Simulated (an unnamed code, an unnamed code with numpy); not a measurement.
# GaN (6H polytype, cell built by hand): Seebeck coefficient, 900 K against p-type doping, fitted and tested on a withheld row

System: GaN (6H polytype, cell built by hand), 6 Ga and 6 N in the cell, space group P6_3mc. Cell as run: a = 3.181, b = 3.181, c = 15.572 Å, angles 90.0, 90.0, 120.0°, 12 atoms. From the study “GaN (6H polytype, cell built by hand): band edges, effective masses and transport”.

Method: DFT r2SCAN, scalar-relativistic, plane waves, PAW; PAW set soft_1 (unnamed code). Settings shared by all rows: cutoff 600 eV. Semilocal functionals usually give gaps that are too small, and light masses that are too light along with them. Spin–orbit coupling is left out, which can shift and split bands of the heavier elements. The cell was built by hand with ideal stacking and relaxed free-standing, without a substrate.

Boltzmann transport in rigid bands with a constant relaxation time, without phonon drag. Mean of the diagonal.

The table, with one value held back:

```csv
p-type doping (cm⁻³),"Seebeck coefficient, 900 K (μV/K)"
1.000e17,953.9
1.000e18,755.5
3.000e18,660.9
1.000e19,557.3
3.000e19,463.1
1.000e20,?
3.000e20,270.9
1.000e21,181.7
```

Choose a law, fit it, and give the withheld Seebeck coefficient, 900 K (p-type doping = 1.000e20 cm⁻³).

**Law.** For a non-degenerate semiconductor the Seebeck coefficient moves by (k/e) ln 10 = 198 μV/K for each decade of carriers, a straight line in log10 n. Only rows with |S| over 200 μV/K (a picked bound, near the onset of degeneracy) and past any maximum of |S| are used. In symbols, S = c0 + c1 log10 n, with Seebeck coefficient, 900 K in μV/K.

**Fit.** Least squares on 6 rows: the means are 18.7385 for log10 n and 610.267 for the value; the sums about the means are Sxx = 7.27229 and Sxy = -1430.42. So c1 = Sxy/Sxx = -196.695 and c0 = 610.267 − c1 × 18.7385 = 4296.04.

```csv
p-type doping (cm⁻³),log10 n,computed,fit,computed − fit
1.000e17,17,953.9,952.22,1.68
1.000e18,18,755.5,755.53,-0.03
3.000e18,18.477,660.9,661.71,-0.81
1.000e19,19,557.3,558.84,-1.54
3.000e19,19.477,463.1,465.01,-1.91
3.000e20,20.477,270.9,268.32,2.58
```

The slope is -197 μV/K a decade, 99 % of the non-degenerate 198.

**Prediction.** At p-type doping = 1.000e20 cm⁻³, log10 n = 20, so the law predicts 362.14 μV/K. The computed value is 361.0 μV/K, 1.14 below the prediction (0.3 % of it). The row lies between fitted rows, so this is an interpolation. The miss is smaller than the rms residual of the fit, 1.64.

Wall times in the study that this comes from, which may hold more runs than are used here (unnamed code, r2SCAN, GaN, 12 atoms, cutoff 600 eV), all on 4 threads of Intel Xeon at 2.50GHz (Skylake/Cascade Lake), shared host:

| run | k-mesh | dense mesh | runs | wall time |
| --- | --- | --- | --- | --- |
| SCF | 6×6×2 | – | 1 | 18 s |
| cell relaxation | 9×9×2 | – | 2 | 85 s to 2.2 min each |
| SCF, dense-mesh levels and bands, from a saved state | 9×9×2 | 18×18×4 | 1 | 100 s |
| SCF and states at listed k-points, from a saved state | 9×9×2 | – | 1 | 78 s |

Each time is that of one step. Some steps read the files of earlier runs, which need not all be listed here.

[Launcher and loader lines and one remark on files are left out of these logs.]

[Logs are printed without paths, hosts, clocks, repeated set-up lines and the standing remarks that a program may print on its own settings, such as how far it seeks lower states.]

[Hosts, paths, dates, database ids (printed as entryN), source tags and the programs' standing remarks are cut or masked in the printed files.]
